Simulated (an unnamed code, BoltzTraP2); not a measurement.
**Carriers in K3SF (invented, antiperovskite type)**

How do electrons and holes move in K3SF (invented, antiperovskite type)? Find the band edges, their curvature and the transport coefficients against doping.

Main program and level: unnamed code; DFT PBEsol, scalar-relativistic, plane waves, PAW.

## Step 1: Starting point

Symmetry: Pm-3m, No. 221, cubic system. Conventional cell: a = 6.440 Å, b = 6.440 Å, c = 6.440 Å, α = 90.00°, β = 90.00°, γ = 90.00°. F has 12 K at 4.55 Å nearest. S has 6 K at 3.22 Å nearest. Nearest to K lie 2 S at 3.22 Å. Farther neighbours and most contacts between anions are not listed.

## Step 2: A first look on a coarse mesh

A coarse mesh with broad smearing shows cheaply whether there is a gap and how far the cell is from rest. The later settings follow from it.

File input.yaml:

```yaml
crystal:
  lattice:
    - [6.44, 0.0, 0.0]
    - [0.0, 6.44, 0.0]
    - [0.0, 0.0, 6.44]
  atoms:
    - { symbol: F, position: [0.0, 0.0, 0.0] }
    - { symbol: S, position: [0.5, 0.5, 0.5] }
    - { symbol: K, position: [0.5, 0.5, 0.0] }
    - { symbol: K, position: [0.5, 0.0, 0.5] }
    - { symbol: K, position: [0.0, 0.5, 0.5] }
kpoints:
  mp_grid: { grid: [4, 4, 4] }
hamiltonian:
  xc: pbesol
scf:
  occupations: { method: gaussian, width: 0.1 }
output:
  forces: true
  stress: true
  eigenvalues: true
```

On the command line:

```console
dft run input.yaml --threads 4 --pin off --max-ram 9216MiB --backend cpu --events-out ev --progress --plain --runs-dir out
```

Numbers of over 12 decimals in the logs are rounded to 6 here.

The program printed:

```text
Engine: dft, aarch64-unknown-linux-gnu
Pseudopotentials: kind: paw
Pseudopotential: F, paw, valence charge 7, recommended cutoff 420 eV (normal), F.paw
Pseudopotential: S, paw, valence charge 6, recommended cutoff 420 eV (normal), S.paw
Pseudopotential: K, paw, valence charge 9, recommended cutoff 420 eV (normal), K.paw
Functional definition: PBEsol
  exchange = pbesol_x
  correlation = pbesol_c
Crystal: 5 atoms, lattice volume = 267.090 Å³
Basis set: ecut = 420 eV, 5185 PW (Γ), exchange–correlation on 90×90×90 points (8 copies of the dense FFT grid, shifted against one another)
Bands: 25, of which v1, the nominal top of the filled ones, is band 20 counted from 1 (19 counted from 0)
Symmetry: 48 space group operations
Space group: Pm-3m (ITA 221), of the structure as read, at distance tolerance 6.4e-5 Å
k-points: 10 of 64
Non-local potential: F, projectors of the file, l = 0: 2, l = 1: 2, l = 2: 1
Non-local potential: S, projectors of the file, l = 0: 2, l = 1: 2, l = 2: 2
Non-local potential: K, projectors of the file, l = 0: 3, l = 1: 2, l = 2: 2
PAW form: soft (Blöchl's): semilocal exchange-correlation on the pseudo side does not see the compensation charge
PAW frozen core: F, regenerated for the run's functional, and the local potential with it (the file was generated under x = pbe(κ = 0.804, μ = 0.219515), c = pbe(β = 0.066725))
PAW frozen core: S, regenerated for the run's functional, and the local potential with it (the file was generated under x = pbe(κ = 0.804, μ = 0.219515), c = pbe(β = 0.066725))
PAW frozen core: K, regenerated for the run's functional, and the local potential with it (the file was generated under x = pbe(κ = 0.804, μ = 0.219515), c = pbe(β = 0.066725))
PAW one-centre angular grid: F, 110 points (default); XC on 64 Gauss nodes
PAW one-centre angular grid: S, 110 points (default); XC on 64 Gauss nodes
PAW one-centre angular grid: K, 110 points (default); XC on 64 Gauss nodes
Initial density: superposition of atomic densities (neutral atoms: chi_scale 0, normalization atom), corrected by the library's trained network
Initial wavefunctions: pseudopotential atomic-orbital guess
Functional: x = pbesol(κ = 0.804, μ = 0.123457), c = pbesol(β = 0.046)
SCF iter   1: F=—  HF=-6236.598569 eV  |F-HF|=—  |Δ(HF+E_count)|=         —  Δρ=4.96e-3  dr2=5.99e-2  ethr=1.77e-3  ⟨swp⟩=6.7  Hψ=1274  notcnv=0
preconditioner: auto → Resta (q_TF=auto, 1.988 Å⁻¹)  ε∞=2.0  [insulator: Δε(μ)=1.790 eV  Ē_g=12.557 eV  σ=0.100 eV  W_gap=1.00  n_scr=32 (ndim 8)  ℏωp=12.9 eV  f_vac=0.409  D(μ)=0.00/eV (n_scr^D=0)  ε∞_Penn≈2.0]
SCF iter   2: F=—  HF=-6236.593301 eV  |F-HF|=—  |Δ(HF+E_count)|=   5.27e-3  Δρ=4.01e-3  dr2=2.78e-2  ethr=1.50e-4  ⟨swp⟩=2.0  Hψ=537  notcnv=0  defer=3
SCF iter   3: F=—  HF=-6236.587546 eV  |F-HF|=—  |Δ(HF+E_count)|=   5.75e-3  Δρ=5.54e-4  dr2=8.27e-4  ethr=6.96e-5  ⟨swp⟩=2.1  Hψ=406  notcnv=0
automatic band count: iteration 3 solves 24 bands in place of 25: the levels show a gap, and the empty bands left out lie too high to hold charge; the band table lists the bands solved (type scf.n_extra_bands for more)
SCF iter   4: F=—  HF=-6236.588425 eV  |F-HF|=—  |Δ(HF+E_count)|=   8.79e-4  Δρ=1.27e-4  dr2=8.52e-5  ethr=2.07e-6  ⟨swp⟩=2.0  Hψ=429  notcnv=0
SCF iter   5: F=—  HF=-6236.588403 eV  |F-HF|=—  |Δ(HF+E_count)|=   2.23e-5  Δρ=4.14e-5  dr2=9.76e-6  ethr=2.13e-7  ⟨swp⟩=2.0  Hψ=300  notcnv=0
SCF iter   6: F=—  HF=-6236.588422 eV  |F-HF|=—  |Δ(HF+E_count)|=   1.93e-5  Δρ=1.99e-5  dr2=9.53e-7  ethr=2.44e-8  ⟨swp⟩=2.0  Hψ=310  notcnv=0
SCF iter   7: F=—  HF=-6236.588424 eV  |F-HF|=—  |Δ(HF+E_count)|=   2.02e-6  Δρ=4.49e-6  dr2=1.24e-7  ethr=2.38e-9  ⟨swp⟩=2.0  Hψ=408  notcnv=0
SCF iter   8: F=-6236.588425 eV  HF=-6236.588425 eV  |F-HF|=1.20e-8  |Δ(HF+E_count)|=   2.42e-7  Δρ=1.18e-6  dr2=6.51e-9  ethr=2.50e-10  ⟨swp⟩=6.7  Hψ=1009  notcnv=0
SCF 1 converged in 8 iterations: F = -6236.588425 eV  dr2 = 6.51e-9
  greatest PAW one-centre occupation: 0.986 electrons in one spin orbital (limit 2), on the K atom at site 2 (counted from 0), in its partial waves of l = 0
SCF converged after 8 iterations
Free energy (F): -6236.588425 eV
Harris-Foulkes:  -6236.588425 eV  (|F-HF|=1.20e-8)
Internal energy: -6236.588425 eV  (E = F + TS)
E sigma→0 (E₀):  -6236.588425 eV
Fermi energy:    0.550644 eV
--- Per-component energies (eV) ---
  E_band       = -497.422699
  E_kinetic    = 1068.104681
  E_local      = -3324.179323  (includes V_loc(G=0)·N_el)
  E_nonlocal   = 142.139652
  E_hartree    = 1225.694257
  E_xc         = -573.462695
  E_vxc        = -677.255082  (∫ρ·V_xc dr)
  E_paw        = -3062.140853  (= ΣΔE_a)
  E_vpaw       = -157.625986  (= ΣTr[D̂ρ^β])
  E_aug_tail   = 0.002001  (compensation charges beyond the density's cutoff)
  E_ewald      = -1713.174192
  E_core_change = 0.428047  (= ΣΔE_core)
  E_smearing   = -0.000000  (= −TS)
  E_closure    = -0.000000  (closes the sum)
  Σ components = -6236.588425   (vs F -6236.588425, Δ=0.00e0)
--- Forces (eV/Å), atoms counted from 1 ---
  atom   1  F     -0.00000000     0.00000000    -0.00000000
  atom   2  S      0.00000000     0.00000000     0.00000000
  atom   3  K      0.00000000     0.00000000     0.00000000
  atom   4  K      0.00000000    -0.00000000     0.00000000
  atom   5  K      0.00000000    -0.00000000     0.00000000
  max |Σ_I F_I| component: 1.20e-28 eV/Å
--- Stress (GPa, compression-positive) ---
       -2.002571      -0.000000       0.000000
        0.000000      -2.002571       0.000000
        0.000000       0.000000      -2.002571
  P = ⅓ Tr σ = -2.0026 GPa (-20.026 kbar)
--- Band table (eV; the first three rows and the last of 10) ---
  k-point 0: bands = [... 16 lower, -0.6019, -0.3938, -0.3938, -0.3938, 1.4892, 3.9918, 3.9918, 4.6430]
  k-point 1: bands = [... 16 lower, -0.5916, -0.5827, -0.4204, -0.4204, 1.8521, 3.6600, 4.2656, 4.6429]
  k-point 2: bands = [... 16 lower, -0.5774, -0.5774, -0.4507, -0.4507, 2.5361, 2.8707, 4.6414, 4.6414]
  k-point 9: bands = [... 16 lower, -0.9172, -0.5989, -0.5989, -0.5989, 4.0512, 4.0512, 4.0512, 4.3028]
```

Run time: 1.2 s. Hardware: 4 threads of Arm Neoverse V2, shared host; peak memory 0.52 GiB; 4.1 s of CPU time.

This step gave:

* free energy: -6236.5884 eV
* pressure: -2.003 GPa
* energy per atom: -1247.3177 eV
* volume per atom: 53.42 Å³
* VBM k: 0, 0, 0
* CBM k: 0, 0, 0
* gap on the ground-state mesh: 1.883 eV
* direct gap on the ground-state mesh: 1.883 eV

The cell starts stretched (-2.0 GPa), and the mesh shows a gap of 1.88 eV.

## Step 3: Relaxing the structure, k-mesh 4×4×4

Gaps and masses hang on the geometry, which is therefore relaxed at this level first.

Edit input.yaml of step 2 so:

```diff
@@ -16,3 +16,3 @@
 scf:
-  occupations: { method: gaussian, width: 0.1 }
+  occupations: { method: gaussian, width: 0.02 }
 output:
@@ -21 +21,6 @@
   eigenvalues: true
+relax:
+  adjacent_minimum: "off"
+  f_tol: 0.005
+  max_steps: 80
+  cell: { stress_tol: 0.05 }
```

The program printed:

```text
[...]
Crystal: 5 atoms, lattice volume = 267.090 Å³
Basis set: ecut = 420 eV, 5185 PW (Γ), exchange–correlation on 90×90×90 points (8 copies of the dense FFT grid, shifted against one another)
Bands: 25, of which v1, the nominal top of the filled ones, is band 20 counted from 1 (19 counted from 0)
Symmetry: 48 space group operations
[...]
k-points: 10 of 64
[...]
SCF iter   1: F=—  HF=-6236.598230 eV  |F-HF|=—  |Δ(HF+E_count)|=         —  Δρ=4.96e-3  dr2=5.99e-2  ethr=1.77e-3  ⟨swp⟩=7.3  Hψ=1293  notcnv=0
[...]
SCF iter   8: F=-6236.588425 eV  HF=-6236.588425 eV  |F-HF|=1.22e-8  |Δ(HF+E_count)|=   2.49e-7  Δρ=1.17e-6  dr2=6.46e-9  ethr=2.50e-10  ⟨swp⟩=10.0  Hψ=1122  notcnv=0
SCF 1 converged in 8 iterations: F = -6236.588425 eV  dr2 = 6.46e-9
[...]
relax step   1: F+E_penalty+E_count = -6236.58842456 eV  Δ(F+E_penalty+E_count) = +0.000e0 eV  max|allowed force component| = 3.144e-29 eV/Å  Δτ_max = 0.0000 Å  P = -2.003 GPa  Ω = 267.090 Å³  (8 SCF iters, dr2 threshold 1.00e-7 eV, accepted)
Crystal: 5 atoms, lattice volume = 247.628 Å³
Basis set: ecut = 420 eV, 4945 PW (Γ), exchange–correlation on 90×90×90 points (8 copies of the dense FFT grid, shifted against one another)
[...]
iter 1 solved again at ethr=8.15e-4 eV; its pass at ethr=3.10e-3 eV (dr2=3.26e-1 eV) is discarded
[...]
SCF iter   7: F=-6236.819828 eV  HF=-6236.819827 eV  |F-HF|=1.12e-6  |Δ(HF+E_count)|=   4.11e-6  Δρ=8.77e-6  dr2=2.88e-7  ethr=1.25e-9  ⟨swp⟩=8.3  Hψ=1338  notcnv=0
SCF 2 converged in 7 iterations: F = -6236.819828 eV  dr2 = 2.88e-7
relax step   2: F+E_penalty+E_count = -6236.81982782 eV  Δ(F+E_penalty+E_count) = -2.314e-1 eV  max|allowed force component| = 2.325e-29 eV/Å  Δτ_max = 0.0000 Å  P = -1.677 GPa  Ω = 247.628 Å³  energy of the carried Pulay correction = +6.409e-3 eV  (7 SCF iters, dr2 threshold 5.00e-7 eV, accepted)
Crystal: 5 atoms, lattice volume = 212.313 Å³
Basis set: ecut = 420 eV, 4139 PW (Γ), exchange–correlation on 90×90×90 points (8 copies of the dense FFT grid, shifted against one another)
SCF iter   1: F=—  HF=-6237.396048 eV  |F-HF|=—  |Δ(HF+E_count)|=         —  Δρ=2.39e-2  dr2=1.60e0  ethr=3.10e-3  ⟨swp⟩=6.6  Hψ=1123  notcnv=0
[...]
SCF iter   9: F=-6237.091767 eV  HF=-6237.091767 eV  |F-HF|=1.34e-8  |Δ(HF+E_count)|=   2.55e-8  Δρ=2.72e-6  dr2=3.25e-8  ethr=1.25e-9  ⟨swp⟩=8.2  Hψ=1261  notcnv=0
SCF 3 converged in 9 iterations: F = -6237.091767 eV  dr2 = 3.25e-8
[...]
relax step   3: F+E_penalty+E_count = -6237.09176673 eV  Δ(F+E_penalty+E_count) = -2.719e-1 eV  max|allowed force component| = 2.612e-29 eV/Å  Δτ_max = 0.0000 Å  P = -0.498 GPa  Ω = 212.313 Å³  energy of the carried Pulay correction = +1.937e-2 eV  (9 SCF iters, dr2 threshold 5.00e-7 eV, accepted)
[...]
relax step   4: F+E_penalty+E_count = -6237.10852840 eV  Δ(F+E_penalty+E_count) = -1.676e-2 eV  max|allowed force component| = 2.050e-29 eV/Å  Δτ_max = 0.0000 Å  P = +0.220 GPa  Ω = 200.271 Å³  energy of the carried Pulay correction = +2.424e-2 eV  (7 SCF iters, dr2 threshold 5.00e-7 eV, accepted)
[...]
relax step   5: F+E_penalty+E_count = -6237.10928569 eV  Δ(F+E_penalty+E_count) = -7.573e-4 eV  max|allowed force component| = 1.290e-29 eV/Å  Δτ_max = 0.0000 Å  P = -0.016 GPa  Ω = 203.811 Å³  energy of the carried Pulay correction = +2.279e-2 eV  (7 SCF iters, dr2 threshold 1.21e-7 eV, accepted)
[...]
relax step   6: F+E_penalty+E_count = -6237.10401485 eV  Δ(F+E_penalty+E_count) = +5.271e-3 eV  max|allowed force component| = 1.333e-29 eV/Å  Δτ_max = 0.0000 Å  P = -0.080 GPa  Ω = 203.811 Å³  stress off target by 7.97e-2 GPa  SCF on the basis re-selected at this cell (its energy is not comparable with the rows above)  (6 SCF iters)
[...]
relax step   7: F+E_penalty+E_count = -6237.10480070 eV  Δ(F+E_penalty+E_count) = -7.858e-4 eV  max|allowed force component| = 8.276e-30 eV/Å  Δτ_max = 0.0000 Å  P = +0.002 GPa  Ω = 202.595 Å³  energy of the carried Pulay correction = +4.904e-4 eV  (7 SCF iters, dr2 threshold 1.59e-8 eV, accepted)
[...]
SCF iter   5: F=-6237.104342 eV  HF=-6237.104342 eV  |F-HF|=2.66e-10  |Δ(HF+E_count)|=  7.39e-10  Δρ=1.26e-7  dr2=2.92e-11  ethr=1.00e-12  ⟨swp⟩=3.0  Hψ=963  notcnv=0
SCF 8 converged in 5 iterations: F = -6237.104342 eV  dr2 = 2.92e-11
[...]
relax step   8: F+E_penalty+E_count = -6237.10434238 eV  Δ(F+E_penalty+E_count) = +4.583e-4 eV  max|allowed force component| = 3.885e-30 eV/Å  Δτ_max = 0.0000 Å  P = -0.002 GPa  Ω = 202.595 Å³  stress off target by 1.65e-3 GPa  SCF on the basis re-selected at this cell (its energy is not comparable with the rows above)  (5 SCF iters)
[...]
SCF converged after 5 iterations
Free energy (F): -6237.104342 eV
[...]
Internal energy: -6237.104342 eV  (E = F + TS)
E sigma→0 (E₀):  -6237.104342 eV
Fermi energy:    1.787786 eV
[...]
--- Stress (GPa, compression-positive) ---
       -0.001654       0.000000       0.000000
        0.000000      -0.001654      -0.000000
        0.000000      -0.000000      -0.001654
  P = ⅓ Tr σ = -0.0017 GPa (-0.017 kbar)
--- Band table (eV; the first three rows and the last of 10) ---
  k-point 0: bands = [... 16 lower, 0.0387, 0.8064, 0.8064, 0.8064, 2.7689, 5.4368, 5.4368, 5.8107, ... 1 higher]
  k-point 1: bands = [... 16 lower, 0.0413, 0.3757, 0.7638, 0.7638, 3.2146, 5.1986, 5.7631, 5.9133, ... 1 higher]
  k-point 2: bands = [... 16 lower, 0.0442, 0.0442, 0.7222, 0.7222, 4.1504, 4.2548, 6.0364, 6.0705, ... 1 higher]
  k-point 9: bands = [... 16 lower, -0.0938, 0.0155, 0.0155, 0.0155, 5.5419, 5.7237, 5.7237, 5.7237, ... 1 higher]
--- Relaxed structure (6 steps of the walk, 6 accepted, 2 SCFs on fresh bases) ---
  F+E_penalty+E_count = -6237.10434238 eV   max|allowed force component| = 3.885e-30 eV/Å   (the final SCF, on the basis selected at the relaxed cell)
  cell:  # Å, volume = 202.5953 Å³
    - [5.873223, 0, 0]
    - [0, 5.873223, 0]
    - [0, 0, 5.873223]
  atoms:
    - { symbol: F, position: [0, 0, 0] }
    - { symbol: S, position: [0.5, 0.5, 0.5] }
    - { symbol: K, position: [0.5, 0.5, 0] }
    - { symbol: K, position: [0.5, 0, 0.5] }
    - { symbol: K, position: [0, 0.5, 0.5] }
```

Wall time 9.2 s (4 threads); peak memory 0.56 GiB; 34 s of CPU time.

Relaxation path:

```tsv
step	energy less that of the first step (eV)	largest force component (eV/Å)	pressure (GPa)	volume (Å³)
1	0.0000	0.0000	-2.00	267.09
2	-0.2314	0.0000	-1.68	247.63
3	-0.5033	0.0000	-0.50	212.31
4	-0.5201	0.0000	0.22	200.27
5	-0.5209	0.0000	-0.02	203.81
6*	-0.5156	0.0000	-0.08	203.81
7	-0.5164	0.0000	0.00	202.60
8*	-0.5159	0.0000	0.00	202.60
```

Relaxation steps marked * repeat the geometry before them on a plane-wave basis chosen anew for their cell, so energy and pressure can jump there.

The run keeps the 48 symmetry operations that it works with, so distortions that break them were not tested.

```tsv
conventional cell, symmetrised	before	after	change
a (Å)	6.440	5.873	-8.8 %
b (Å)	6.440	5.873	-8.8 %
c (Å)	6.440	5.873	-8.8 %
volume (Å³/atom)	53.42	40.52	-24.1 %
```

Final coordinates:

```cif
data_structure
_symmetry_space_group_name_H-M 'P 1'
_symmetry_Int_Tables_number 1
_cell_length_a 5.8732
_cell_length_b 5.8732
_cell_length_c 5.8732
_cell_angle_alpha 90.000
_cell_angle_beta 90.000
_cell_angle_gamma 90.000
_cell_volume 202.60
loop_
_atom_site_label
_atom_site_type_symbol
_atom_site_fract_x
_atom_site_fract_y
_atom_site_fract_z
_atom_site_occupancy
F1 F 0.00000 0.00000 0.00000 1
S2 S 0.50000 0.50000 0.50000 1
K3 K 0.50000 0.50000 0.00000 1
K4 K 0.50000 0.00000 0.50000 1
K5 K 0.00000 0.50000 0.50000 1
```

This step gave:

```
free energy                         : -6237.1043 eV
pressure                            : -0.001654 GPa
energy per atom                     : -1247.4209 eV
volume per atom                     : 40.52 Å³
gap on the ground-state mesh        : 1.962 eV
direct gap on the ground-state mesh : 1.962 eV
```

The relaxation ends with a pressure of 0.00 GPa.

## Step 4: Relaxation, k-mesh 6×6×6

This relaxation starts from the cell in which the run before ended, with a plane-wave basis chosen for that cell.

input.yaml, the sections that differ from step 3:

```yaml
crystal:
  lattice:
    - [5.873222574, 0.0, 0.0]
    - [0.0, 5.873222574, 0.0]
    - [0.0, 0.0, 5.873222574]
  atoms:
    - { symbol: F, position: [0.0, 0.0, 0.0] }
    - { symbol: S, position: [0.5, 0.5, 0.5] }
    - { symbol: K, position: [0.5, 0.5, 0.0] }
    - { symbol: K, position: [0.5, 0.0, 0.5] }
    - { symbol: K, position: [0.0, 0.5, 0.5] }
kpoints:
  mp_grid: { grid: [6, 6, 6] }
output:
  forces: true
  stress: true
  eigenvalues: true
  write_density: true
  write_potential: true
  elf: true
  volumetric_format: npy
# hamiltonian, scf, relax: as in step 3
```

The program printed:

```text
[...]
Crystal: 5 atoms, lattice volume = 202.595 Å³
Basis set: ecut = 420 eV, 3911 PW (Γ), exchange–correlation on 80×80×80 points (8 copies of the dense FFT grid, shifted against one another)
Bands: 25, of which v1, the nominal top of the filled ones, is band 20 counted from 1 (19 counted from 0)
Symmetry: 48 space group operations
[...]
k-points: 20 of 216
[...]
--- Relaxed structure (1 steps of the walk, 1 accepted, 1 SCFs on fresh bases) ---
[...]
cell:  # Å, volume = 202.5953 Å³
    - [5.873222574, 0.0, 0.0]
    - [0.0, 5.873222574, 0.0]
    - [0.0, 0.0, 5.873222574]
  atoms:
    - { symbol: F, position: [0.0, 0.0, 0.0] }
    - { symbol: S, position: [0.5, 0.5, 0.5] }
    - { symbol: K, position: [0.5, 0.5, 0.0] }
    - { symbol: K, position: [0.5, 0.0, 0.5] }
    - { symbol: K, position: [0.0, 0.5, 0.5] }
[key lines of the parts left out:]
SCF converged after 6 iterations
Free energy (F): -6237.104906 eV
Fermi energy:    1.787139 eV
P = ⅓ Tr σ = -0.0036 GPa (-0.036 kbar)
```

Wall time 3.8 s (4 threads); peak memory 0.5 GiB; 14 s of CPU time.

Little changed from the start: no atom moved by 0.005 Å and no cell edge by 0.1 %.

Numbers from this step:

```yaml
free_energy: -6237.1049 eV
pressure: -0.003564 GPa
energy_per_atom: -1247.4210 eV
gap_on_the_ground_state_mesh: 1.963 eV
direct_gap_on_the_ground_state_mesh: 1.963 eV
```

The value for the gap on the ground-state mesh stays at 1.96 eV, as in step 3 (changed since: k-mesh 6×6×6).

## Step 5: Tighter thresholds

The runs that follow take small differences, which need a base closer to rest than an ordinary relaxation gives.

input.yaml, the sections that differ from step 4:

```yaml
scf:
  occupations: { method: fixed }
output:
  forces: true
  stress: true
  eigenvalues: true
relax:
  adjacent_minimum: "off"
  f_tol: 0.001
  max_steps: 60
  cell: { stress_tol: 0.01 }
# crystal, kpoints, hamiltonian: as in step 4
```

The program printed:

```text
[...]
Crystal: 5 atoms, lattice volume = 202.595 Å³
Basis set: ecut = 420 eV, 3911 PW (Γ), exchange–correlation on 80×80×80 points (8 copies of the dense FFT grid, shifted against one another)
Bands: 25, of which v1, the nominal top of the filled ones, is band 20 counted from 1 (19 counted from 0)
Symmetry: 48 space group operations
[...]
k-points: 20 of 216
[...]
--- Relaxed structure (1 steps of the walk, 1 accepted, 1 SCFs on fresh bases) ---
[...]
cell:  # Å, volume = 202.5953 Å³
    - [5.873222574, 0.0, 0.0]
    - [0.0, 5.873222574, 0.0]
    - [0.0, 0.0, 5.873222574]
  atoms:
    - { symbol: F, position: [0.0, 0.0, 0.0] }
    - { symbol: S, position: [0.5, 0.5, 0.5] }
    - { symbol: K, position: [0.5, 0.5, 0.0] }
    - { symbol: K, position: [0.5, 0.0, 0.5] }
    - { symbol: K, position: [0.0, 0.5, 0.5] }
[key lines of the parts left out:]
SCF converged after 7 iterations
Free energy (F): -6237.104906 eV
Fermi energy:    0.805371 eV
P = ⅓ Tr σ = -0.0036 GPa (-0.036 kbar)
```

Elapsed: 3.6 s, on 4 threads; peak memory 0.49 GiB.

Little changed from the start: no atom moved by 0.005 Å and no cell edge by 0.1 %.

Numbers from this step:

```
pressure : -0.003563 GPa
```

(Continued in part 2 of 2.)

[Launcher and loader lines and one remark on files are left out of these logs.]

[Logs are printed without paths, hosts, clocks, repeated set-up lines and the standing remarks that a program may print on its own settings, such as how far it seeks lower states.]

[Hosts, paths, dates, database ids (printed as entryN), source tags and the programs' standing remarks are cut or masked in the printed files.]
